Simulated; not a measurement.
# Ge chain started as a zigzag: one chain at several levels of theory

How many channels does the Ge chain started as a zigzag carry, and how sure is the answer?

Method: DFT PBE, plane waves, PAW; relaxation of a chain's period, in the first sound run; inputs show where later runs differ.

**1. The structure**

The cell holds 2 atoms: 2 Ge. Its edges and angles: a = 9.000 Å, b = 7.500 Å, c = 4.026 Å, α = 90.0°, β = 90.0°, γ = 90.0°. Vacuum lies along a and b. The structure's axis is c.

**2. The relaxed wire, level PBE, cutoff 420 eV**

Band widths follow the bond lengths, so the chain is relaxed first. The atoms and the third cell vector are free; the box across stays fixed as vacuum. Moments are seeded so that a magnetic state can form if it lies lower. A Fermi-Dirac smearing is set since the result may be a metal. The pressure printed is a third of the stress's trace over the whole box, vacuum included; only the stress along the axis is relaxed.

input.yaml reads:

```yaml
crystal:
  lattice:
    - [9.0, 0.0, 0.0]
    - [0.0, 7.5, 0.0]
    - [0.0, 0.0, 4.0262410234]
  atoms:
    - { symbol: Ge, position: [0.440533602, 0.5, 0.0], spin: 0.3 }
    - { symbol: Ge, position: [0.559466398, 0.5, 0.5], spin: 0.3 }
magnetization:
  spin_polarized: true
kpoints:
  mp_grid: { grid: [1, 1, 20] }
scf:
  occupations: { method: fermi_dirac, width: 0.05 }
hamiltonian:
  xc: pbe
relax:
  cell: { fix: [a, b, alpha, beta, gamma] }
  max_steps: 60
```

On the command line:

```console
dft run input.yaml --threads 4 --pin off --max-ram 8192MiB --backend cpu --events-out ev --progress --plain --runs-dir out
```

Numbers of over 12 decimals in the logs are rounded to 6 here.

Output:

```text
Engine: dft, aarch64-unknown-linux-gnu
Pseudopotentials: kind: paw
Pseudopotential: Ge, paw, valence charge 14, recommended cutoff 420 eV (normal), Ge.paw
Functional definition: PBE
  parameter kappa = 0.804
  parameter beta = 0.066725
  exchange = pbe_x(kappa = kappa, mu = beta*pi^2/3)
  correlation = pbe_c(beta = beta)
Crystal: 2 atoms, lattice volume = 271.771 Å³
Basis set: ecut = 420 eV, 5335 PW (Γ), exchange–correlation on 128×108×54 points (8 copies of the dense FFT grid, shifted against one another)
Bands: 19, of which v1, the nominal top of the filled ones, is band 14 counted from 1 (13 counted from 0)
Symmetry: 8 space group operations
Space group: Pmma (ITA 51), of the structure as read, at distance tolerance 6.5e-5 Å
Magnetic group: BNS 51.289 (UNI 387), of the structure as read, at distance tolerance 6.5e-5 Å
k-points: 11 of 20
Non-local potential: Ge, projectors of the file, l = 0: 2, l = 1: 2, l = 2: 3, l = 3: 1
PAW form: soft (Blöchl's): semilocal exchange-correlation on the pseudo side does not see the compensation charge
PAW one-centre angular grid: Ge, 590 points (default); XC on 64 Gauss nodes
Initial density: superposition of atomic densities (neutral atoms: chi_scale 0, normalization atom)
Starting moments: Σ|m| = 0.6 μB on 2 of 2 sites
Initial wavefunctions: pseudopotential atomic-orbital guess
Functional: x = pbe(κ = 0.804, μ = 0.219515), c = pbe(β = 0.066725)
iter 1 solved again at ethr=1.99e-3 eV; its pass at ethr=3.10e-3 eV (dr2=5.58e-1 eV) is discarded
SCF iter   1: F=—  HF=-8587.689890 eV  |F-HF|=—  |Δ(HF+E_count)|=         —  Δρ=1.36e-2 (↑1.29e-2 ↓1.36e-2)  dr2=5.64e-1  dr2_m=3.50e-1  M=0.054 μB ∫|m|=0.054 μB  β_m=0.30  ethr=1.99e-3  ⟨swp⟩=1.0  Hψ=2723  notcnv=0
preconditioner: auto → LDOS  [metal: Δε(μ)=0.070 eV  Ē_g=8.437 eV  σ=0.050 eV  W_gap=0.33  n_scr=30 (ndim 8)  ℏωp=6.4 eV  f_vac=0.669  D(μ)=1.18/eV (n_scr^D=4)]
spin=Collinear: LDOS preconditioning applied to the charge; magnetization (m = ρ↑ − ρ↓) channel mixes plain (no charge-response kernel on spin).
SCF iter   2: F=—  HF=-8587.595782 eV  |F-HF|=—  |Δ(HF+E_count)|=   9.41e-2  Δρ=9.67e-3 (↑8.86e-3 ↓9.67e-3)  dr2=2.55e-1  dr2_m=1.74e-1  M=0.046 μB ∫|m|=0.046 μB  β_m=0.30  ethr=1.99e-3  ⟨swp⟩=2.1  Hψ=526  notcnv=0
SCF iter   3: F=—  HF=-8587.522322 eV  |F-HF|=—  |Δ(HF+E_count)|=   7.35e-2  Δρ=6.25e-3 (↑5.70e-3 ↓6.25e-3)  dr2=1.13e-2  dr2_m=8.64e-2  M=0.039 μB ∫|m|=0.039 μB  β_m=0.30  ethr=9.12e-4  ⟨swp⟩=3.2  Hψ=773  notcnv=0
SCF iter   4: F=—  HF=-8587.530480 eV  |F-HF|=—  |Δ(HF+E_count)|=   8.16e-3  Δρ=4.22e-3 (↑4.12e-3 ↓4.22e-3)  dr2=2.42e-3  dr2_m=4.30e-2  M=0.027 μB ∫|m|=0.027 μB  β_m=0.30  ethr=4.04e-5  ⟨swp⟩=3.0  Hψ=959  notcnv=0  defer=5
SCF iter   5: F=—  HF=-8587.532457 eV  |F-HF|=—  |Δ(HF+E_count)|=   1.98e-3  Δρ=2.96e-3 (↑2.92e-3 ↓2.96e-3)  dr2=5.33e-4  dr2_m=2.14e-2  M=0.021 μB ∫|m|=0.021 μB  β_m=0.30  ethr=8.65e-6  ⟨swp⟩=2.0  Hψ=583  notcnv=0  defer=5
SCF iter   6: F=—  HF=-8587.533843 eV  |F-HF|=—  |Δ(HF+E_count)|=   1.39e-3  Δρ=2.07e-3 (↑2.07e-3 ↓2.07e-3)  dr2=1.08e-5  dr2_m=1.07e-2  M=0.017 μB ∫|m|=0.017 μB  β_m=0.30  ethr=1.90e-6  ⟨swp⟩=2.0  Hψ=602  notcnv=0  defer=5
SCF iter   7: F=—  HF=-8587.534405 eV  |F-HF|=—  |Δ(HF+E_count)|=   5.62e-4  Δρ=1.47e-3 (↑1.47e-3 ↓1.45e-3)  dr2=3.37e-6  dr2_m=5.30e-3  M=0.014 μB ∫|m|=0.014 μB  β_m=0.30  ethr=3.85e-8  ⟨swp⟩=2.0  Hψ=594  notcnv=0  defer=5
Mixer restart at iter 7: flushing history
spin-set hold released at iteration 7 (site moments contracting): the magnetisation degrees of freedom join the quasi-Newton model from the next iteration; the mixer history was flushed
SCF iter   8: F=—  HF=-8587.534692 eV  |F-HF|=—  |Δ(HF+E_count)|=   2.88e-4  Δρ=1.04e-3 (↑1.04e-3 ↓1.02e-3)  dr2=1.58e-6  dr2_m=2.64e-3  M=0.011 μB ∫|m|=0.011 μB  β_m=0.65  ethr=1.20e-8  ⟨swp⟩=2.0  Hψ=723  notcnv=0  defer=5
SCF iter   9: F=—  HF=-8587.535017 eV  |F-HF|=—  |Δ(HF+E_count)|=   3.25e-4  Δρ=2.35e-5 (↑2.29e-5 ↓2.35e-5)  dr2=2.82e-8  dr2_m=1.33e-6  M=0.002 μB ∫|m|=0.002 μB  β_m=0.82  ethr=5.64e-9  ⟨swp⟩=2.9  Hψ=759  notcnv=0  defer=5
SCF iter  10: F=—  HF=-8587.535023 eV  |F-HF|=—  |Δ(HF+E_count)|=   6.12e-6  Δρ=1.06e-5 (↑9.87e-6 ↓1.06e-5)  dr2=8.08e-9  dr2_m=2.60e-7  M=0.001 μB ∫|m|=0.001 μB  β_m=0.91  ethr=1.01e-10  ⟨swp⟩=4.8  Hψ=1415  notcnv=0
SCF iter  11: F=—  HF=-8587.535024 eV  |F-HF|=—  |Δ(HF+E_count)|=   9.69e-7  Δρ=2.75e-6 (↑2.75e-6 ↓2.45e-6)  dr2=1.96e-8  dr2_m=8.94e-9  M=0.000 μB ∫|m|=0.000 μB  β_m=0.80  ethr=2.88e-11  ⟨swp⟩=4.4  Hψ=1447  notcnv=0
SCF iter  12: F=—  HF=-8587.535024 eV  |F-HF|=—  |Δ(HF+E_count)|=  3.60e-10  Δρ=1.00e-6 (↑9.30e-7 ↓1.00e-6)  dr2=1.07e-9  dr2_m=1.89e-9  M=0.000 μB ∫|m|=0.000 μB  β_m=0.83  ethr=2.88e-11  ⟨swp⟩=4.0  Hψ=1174  notcnv=0
SCF iter  13: F=—  HF=-8587.535024 eV  |F-HF|=—  |Δ(HF+E_count)|=   6.33e-9  Δρ=1.93e-7 (↑1.93e-7 ↓1.69e-7)  dr2=9.02e-11  dr2_m=6.13e-11  M=0.000 μB ∫|m|=0.000 μB  β_m=0.72  ethr=3.84e-12  ⟨swp⟩=3.0  Hψ=1072  notcnv=0
SCF iter  14: F=-8587.535024 eV  HF=-8587.535024 eV  |F-HF|=7.28e-12  |Δ(HF+E_count)|=  2.07e-10  Δρ=2.90e-8 (↑2.90e-8 ↓2.89e-8)  dr2=9.89e-13  dr2_m=1.87e-12  M=0.000 μB ∫|m|=0.000 μB  ethr=1.00e-12  ⟨swp⟩=2.5  Hψ=836  notcnv=0
WARN: the starting moments were not kept: the SCF closed with an absolute magnetisation of 2.6e-6 μB, where they sum to 0.6 μB in size (2 sites). That is at most 0.1 of that sum. Measured as dr2_m measures the in/out step, that magnetisation stands 5.3e-13 eV from none, at or under the dr2_threshold of 1.0e-7 eV: it is no larger than a step whose dr2_m would equal this threshold. The system may hold no moment; this S [...]
SCF 1 converged in 14 iterations: F = -8587.535024 eV  dr2 = 9.89e-13
  greatest PAW one-centre occupation: 0.998 electrons in one spin orbital (limit 2), on the Ge atom at site 1 (counted from 0), in its partial waves of l = 2
relax step   1: F+E_penalty+E_count = -8587.53502385 eV  Δ(F+E_penalty+E_count) = +0.000e0 eV  max|allowed force component| = 1.037e0 eV/Å  Δτ_max = 0.0000 Å  P = +0.600 GPa  Ω = 271.771 Å³  fix = [a, b, alpha, beta, gamma]  reactions: a +0.688, b +0.172 GPa  (14 SCF iters, dr2 threshold 1.00e-7 eV, accepted)
Crystal: 2 atoms, lattice volume = 267.938 Å³
Basis set: ecut = 420 eV, 5235 PW (Γ), exchange–correlation on 128×108×54 points (8 copies of the dense FFT grid, shifted against one another)
Initial density: handed on by an earlier stage of this run
Starting moments: Σ|m| = 0.6 μB on 2 of 2 sites; this step starts from the density that it was given
Initial wavefunctions: those handed on with the density
[...]
SCF iter   5: F=-8587.634647 eV  HF=-8587.634647 eV  |F-HF|=1.40e-8  |Δ(HF+E_count)|=   1.90e-8  Δρ=2.16e-6 (↑1.81e-6 ↓2.16e-6)  dr2=2.08e-8  dr2_m=3.04e-9  M=0.000 μB ∫|m|=0.000 μB  β_m=0.72  ethr=4.29e-10  ⟨swp⟩=2.0  Hψ=1402  notcnv=0
iter 6 did not close the SCF: its close was put off for a magnetic moment that had not settled (scf_convergence_deferred on its scf_iter line)
SCF iter   6: F=-8587.634647 eV  HF=-8587.634647 eV  |F-HF|=2.78e-9  |Δ(HF+E_count)|=   2.24e-8  Δρ=1.01e-6 (↑8.54e-7 ↓1.01e-6)  dr2=4.47e-9  dr2_m=6.67e-10  M=0.000 μB ∫|m|=0.000 μB  β_m=0.85  ethr=7.44e-11  ⟨swp⟩=1.0  Hψ=1245  notcnv=0
SCF iter   7: F=-8587.634647 eV  HF=-8587.634647 eV  |F-HF|=1.26e-10  |Δ(HF+E_count)|=   5.57e-9  Δρ=2.37e-7 (↑2.06e-7 ↓2.37e-7)  dr2=2.55e-10  dr2_m=3.80e-11  M=0.000 μB ∫|m|=0.000 μB  ethr=1.60e-11  ⟨swp⟩=1.0  Hψ=1233  notcnv=0
the starting moments were not kept: the SCF closed with an absolute magnetisation of 4.7e-6 μB, where they sum to 0.6 μB in size (2 sites). That is at most 0.1 of that sum. Measured as dr2_m measures the in/out step, that magnetisation stands 2.4e-12 eV from none, at or under the dr2_threshold of 2.0e-7 eV: it is no larger than a step whose dr2_m would equal this threshold.
SCF 3 converged in 7 iterations: F = -8587.634647 eV  dr2 = 2.55e-10
relax step   3: F+E_penalty+E_count = -8587.63464674 eV  Δ(F+E_penalty+E_count) = -6.366e-3 eV  max|allowed force component| = 3.971e-2 eV/Å  Δτ_max = 0.0238 Å  P = +0.089 GPa  Ω = 268.198 Å³  energy of the carried Pulay correction = +9.769e-5 eV  fix = [a, b, alpha, beta, gamma]  reactions: a +0.009, b +0.176 GPa  (7 SCF iters, dr2 threshold 2.00e-7 eV, accepted)
[...]
relax step   4: F+E_penalty+E_count = -8587.63513911 eV  Δ(F+E_penalty+E_count) = -4.924e-4 eV  max|allowed force component| = 2.888e-3 eV/Å  Δτ_max = 0.0057 Å  P = +0.079 GPa  Ω = 269.145 Å³  energy of the carried Pulay correction = +7.167e-5 eV  fix = [a, b, alpha, beta, gamma]  reactions: a +0.041, b +0.175 GPa  (7 SCF iters, dr2 threshold 9.86e-8 eV, accepted)
Initial wavefunctions: pseudopotential atomic-orbital guess (no wavefunctions were taken with the density)
iter 1 solved again at ethr=3.82e-7 eV; its pass at ethr=3.10e-3 eV (dr2=1.07e-4 eV) is discarded
SCF iter   1: F=—  HF=-8587.635069 eV  |F-HF|=—  |Δ(HF+E_count)|=         —  Δρ=1.71e-6 (↑1.71e-6 ↓1.71e-6)  dr2=1.04e-8  dr2_m=6.54e-13  M=-0.000 μB ∫|m|=0.000 μB  β_m=0.30  ethr=3.82e-7  ⟨swp⟩=2.9  Hψ=3062  notcnv=0
eigensolver tolerance schedule: the retry pair's looser diagonalisation over-reported the residual by 10236.57 of it (diagonalisation noise at an unbounded share of the residual, at the tolerance the schedule requests for it); recorded, not acted on — ethr = c·dr2/N_el stays at c = 1.0e-1
preconditioner: auto → Resta (q_TF=auto, 1.871 Å⁻¹)  ε∞=1.7  [insulator: Δε(μ)=0.223 eV  Ē_g=7.773 eV  σ=0.050 eV  W_gap=0.81  n_scr=30 (ndim 8)  ℏωp=6.4 eV  f_vac=0.692  D(μ)=0.79/eV (n_scr^D=2)  ε∞_Penn≈1.7  vacuum switching on, ρ_ref=4.4e-3 e/Å³]
spin=Collinear: Resta preconditioning applied to the charge; magnetization (m = ρ↑ − ρ↓) channel mixes plain (no charge-response kernel on spin).
SCF iter   2: F=—  HF=-8587.635074 eV  |F-HF|=—  |Δ(HF+E_count)|=   4.61e-6  Δρ=1.05e-6 (↑1.05e-6 ↓1.05e-6)  dr2=2.28e-9  dr2_m=4.08e-13  M=-0.000 μB ∫|m|=0.000 μB  β_m=0.65  ethr=3.73e-11  ⟨swp⟩=3.0  Hψ=1034  notcnv=0
SCF iter   3: F=—  HF=-8587.635074 eV  |F-HF|=—  |Δ(HF+E_count)|=   1.07e-8  Δρ=7.09e-7 (↑7.09e-7 ↓7.07e-7)  dr2=2.56e-9  dr2_m=8.45e-14  M=-0.000 μB ∫|m|=0.000 μB  β_m=0.61  ethr=8.14e-12  ⟨swp⟩=2.0  Hψ=728  notcnv=0
SCF iter   4: F=—  HF=-8587.635074 eV  |F-HF|=—  |Δ(HF+E_count)|=  4.37e-11  Δρ=2.49e-7 (↑2.49e-7 ↓2.48e-7)  dr2=3.78e-10  dr2_m=2.16e-14  M=-0.000 μB ∫|m|=0.000 μB  β_m=0.66  ethr=8.14e-12  ⟨swp⟩=2.0  Hψ=726  notcnv=0
SCF iter   5: F=—  HF=-8587.635074 eV  |F-HF|=—  |Δ(HF+E_count)|=  8.55e-11  Δρ=1.19e-7 (↑1.19e-7 ↓1.19e-7)  dr2=1.17e-10  dr2_m=2.13e-15  M=-0.000 μB ∫|m|=0.000 μB  β_m=0.80  ethr=1.35e-12  ⟨swp⟩=2.0  Hψ=487  notcnv=0
SCF iter   6: F=—  HF=-8587.635074 eV  |F-HF|=—  |Δ(HF+E_count)|=  5.82e-11  Δρ=5.93e-8 (↑5.93e-8 ↓5.92e-8)  dr2=2.94e-11  dr2_m=3.20e-16  M=-0.000 μB ∫|m|=0.000 μB  β_m=0.90  ethr=1.00e-12  ⟨swp⟩=2.0  Hψ=711  notcnv=0
SCF iter   7: F=-8587.635074 eV  HF=-8587.635074 eV  |F-HF|=3.64e-12  |Δ(HF+E_count)|=  1.09e-11  Δρ=1.62e-8 (↑1.62e-8 ↓1.62e-8)  dr2=2.26e-12  dr2_m=1.63e-17  M=-0.000 μB ∫|m|=0.000 μB  ethr=1.00e-12  ⟨swp⟩=5.0  Hψ=1526  notcnv=0
the starting moments were not kept: the SCF closed with an absolute magnetisation of 2.9e-9 μB, where they sum to 0.6 μB in size (2 sites). That is at most 0.1 of that sum. Measured as dr2_m measures the in/out step, that magnetisation stands 4.6e-19 eV from none, at or under the dr2_threshold of 2.0e-11 eV: it is no larger than a step whose dr2_m would equal this threshold.
SCF 5 converged in 7 iterations: F = -8587.635074 eV  dr2 = 2.26e-12
relax step   5: F+E_penalty+E_count = -8587.63507354 eV  Δ(F+E_penalty+E_count) = +6.557e-5 eV  max|allowed force component| = 2.901e-3 eV/Å  Δτ_max = 0.0000 Å  P = +0.079 GPa  Ω = 269.145 Å³  fix = [a, b, alpha, beta, gamma]  reactions: a +0.042, b +0.175 GPa  stress off target by 2.07e-2 GPa on what of the cell is left free  SCF on the basis re-selected at this cell (its energy is not comparable with the rows above)  (7 SCF iters)
basis re-selected at this cell: Δ(F+E_penalty+E_count) = +6.557e-5 eV, ΔP = -0.000 GPa vs the last step (what re-selecting the basis moved, of the pressure what is left beyond the Pulay correction that the steps carried, after the strain that the cell walked since its last selection, with what the two solves' SCF thresholds leave and, on support functions, any second-order correction that the steps lacked; it is no m [...]
SCF converged after 7 iterations
Magnetization: -0.0000 μB (14.0000 up, 14.0000 down)
Absolute magnetization: 0.0000 μB (∫|ρ↑−ρ↓|, with the PAW one-centre terms)
Spin contamination: 0.0000 ħ² per cell (⟨S²⟩ above its minimum at these occupations)
Per-site moments (μB) at R_I (Å): [(1.7695386600508056e-10, 0.974775), (1.7695377033712083e-10, 0.974775)]
Free energy (F): -8587.635074 eV
Harris-Foulkes:  -8587.635074 eV  (|F-HF|=3.64e-12)
Internal energy: -8587.627494 eV  (E = F + TS)
E sigma→0 (E₀):  -8587.631284 eV
Entropy (-TS):   -0.007580 eV (-3.790 meV/atom)
Fermi energy:    -2.409777 eV
--- Per-component energies (eV) ---
  E_band       = -586.986222
  E_kinetic    = 218.363403
  E_local      = -9155.819883  (includes V_loc(G=0)·N_el)
  E_nonlocal   = 831.620074
  E_hartree    = 4129.377587
  E_xc         = -148.219716
  E_vxc        = -124.818795  (∫ρ·V_xc dr)
  E_paw        = -4033.780559  (= ΣΔE_a)
  E_vpaw       = -615.086922  (= ΣTr[D̂ρ^β])
  E_aug_tail   = 0.000637  (compensation charges beyond the density's cutoff)
  E_ewald      = -429.169037
  E_smearing   = -0.007580  (= −TS)
  E_closure    = 0.000000  (closes the sum)
  Σ components = -8587.635074   (vs F -8587.635074, Δ=0.00e0)
--- Forces (eV/Å), atoms counted from 1 ---
  atom   1  Ge    -0.00290082     0.00000000     0.00000000
  atom   2  Ge     0.00290082     0.00000000     0.00000000
  max |Σ_I F_I| component: 0.00e0 eV/Å
--- Stress (GPa, compression-positive) ---
        0.041678       0.000000       0.000000
        0.000000       0.174949       0.000000
        0.000000       0.000000       0.020743
  P = ⅓ Tr σ = 0.0791 GPa (0.791 kbar)
--- Relaxed structure (4 steps of the walk, 4 accepted, 1 SCFs on fresh bases) ---
  F+E_penalty+E_count = -8587.63507354 eV   max|allowed force component| = 2.901e-3 eV/Å   (the final SCF, on the basis selected at the relaxed cell)
  cell:  # Å, volume = 269.1450 Å³
    - [9.0, 0.0, 0.0]
    - [0.0, 7.5, 0.0]
    - [0.0, 0.0, 3.987334]
  atoms:
    - { symbol: Ge, position: [0.429519, 0.5, 0.0] }
    - { symbol: Ge, position: [0.570481, 0.5, 0.5] }
```

Elapsed: 9.1 s, on 4 threads of Arm Neoverse V2, shared host; peak memory 0.56 GiB.

Relaxation path:

| step | energy less that of the first step (eV) | largest force component (eV/Å) | pressure (GPa) | volume (Å³) |
| --- | --- | --- | --- | --- |
| 1 | 0.0000 | 1.0374 | 0.60 | 271.77 |
| 2 | -0.0933 | 0.2872 | 0.28 | 267.94 |
| 3 | -0.0996 | 0.0397 | 0.09 | 268.20 |
| 4 | -0.1001 | 0.0029 | 0.08 | 269.15 |
| 5* | -0.1000 | 0.0029 | 0.08 | 269.15 |

Relaxation steps marked * repeat the geometry before them on a plane-wave basis chosen anew for their cell, so energy and pressure can jump there.

Forces are held to the 8 operations that the run works with; a distortion that breaks them can't arise in this run.

| cell as run | before | after | change |
| --- | --- | --- | --- |
| c (Å) | 4.026 | 3.987 | -1.0 % |

The atoms that moved most (Å, along periodic axes as changes of fractional coordinates times the final cell, across vacuum about the mean position):

| atom | dx | dy | dz | length |
| --- | --- | --- | --- | --- |
| Ge1 | -0.099 | 0.000 | 0.000 | 0.099 |
| Ge2 | 0.099 | 0.000 | 0.000 | 0.099 |

Final coordinates:

```xyz
2
Lattice="9.0000 0.0000 0.0000 0.0000 7.5000 0.0000 0.0000 0.0000 3.9873" Properties=species:S:1:pos:R:3
Ge    3.8657    3.7500    0.0000
Ge    5.1343    3.7500    1.9937
```

This step gave:

```
energy at zero smearing    : -8587.6313 eV
cell length along the wire : 3.987 Å
```

The cell's length comes to 3.987 Å with no moment.

[end of part 1 of 4]

[Logs are printed without paths, hosts, clocks, repeated set-up lines and the standing remarks that a program may print on its own settings, such as how far it seeks lower states.]

[Hosts, paths, dates, database ids (printed as entryN), source tags and the programs' standing remarks are cut or masked in the printed files.]
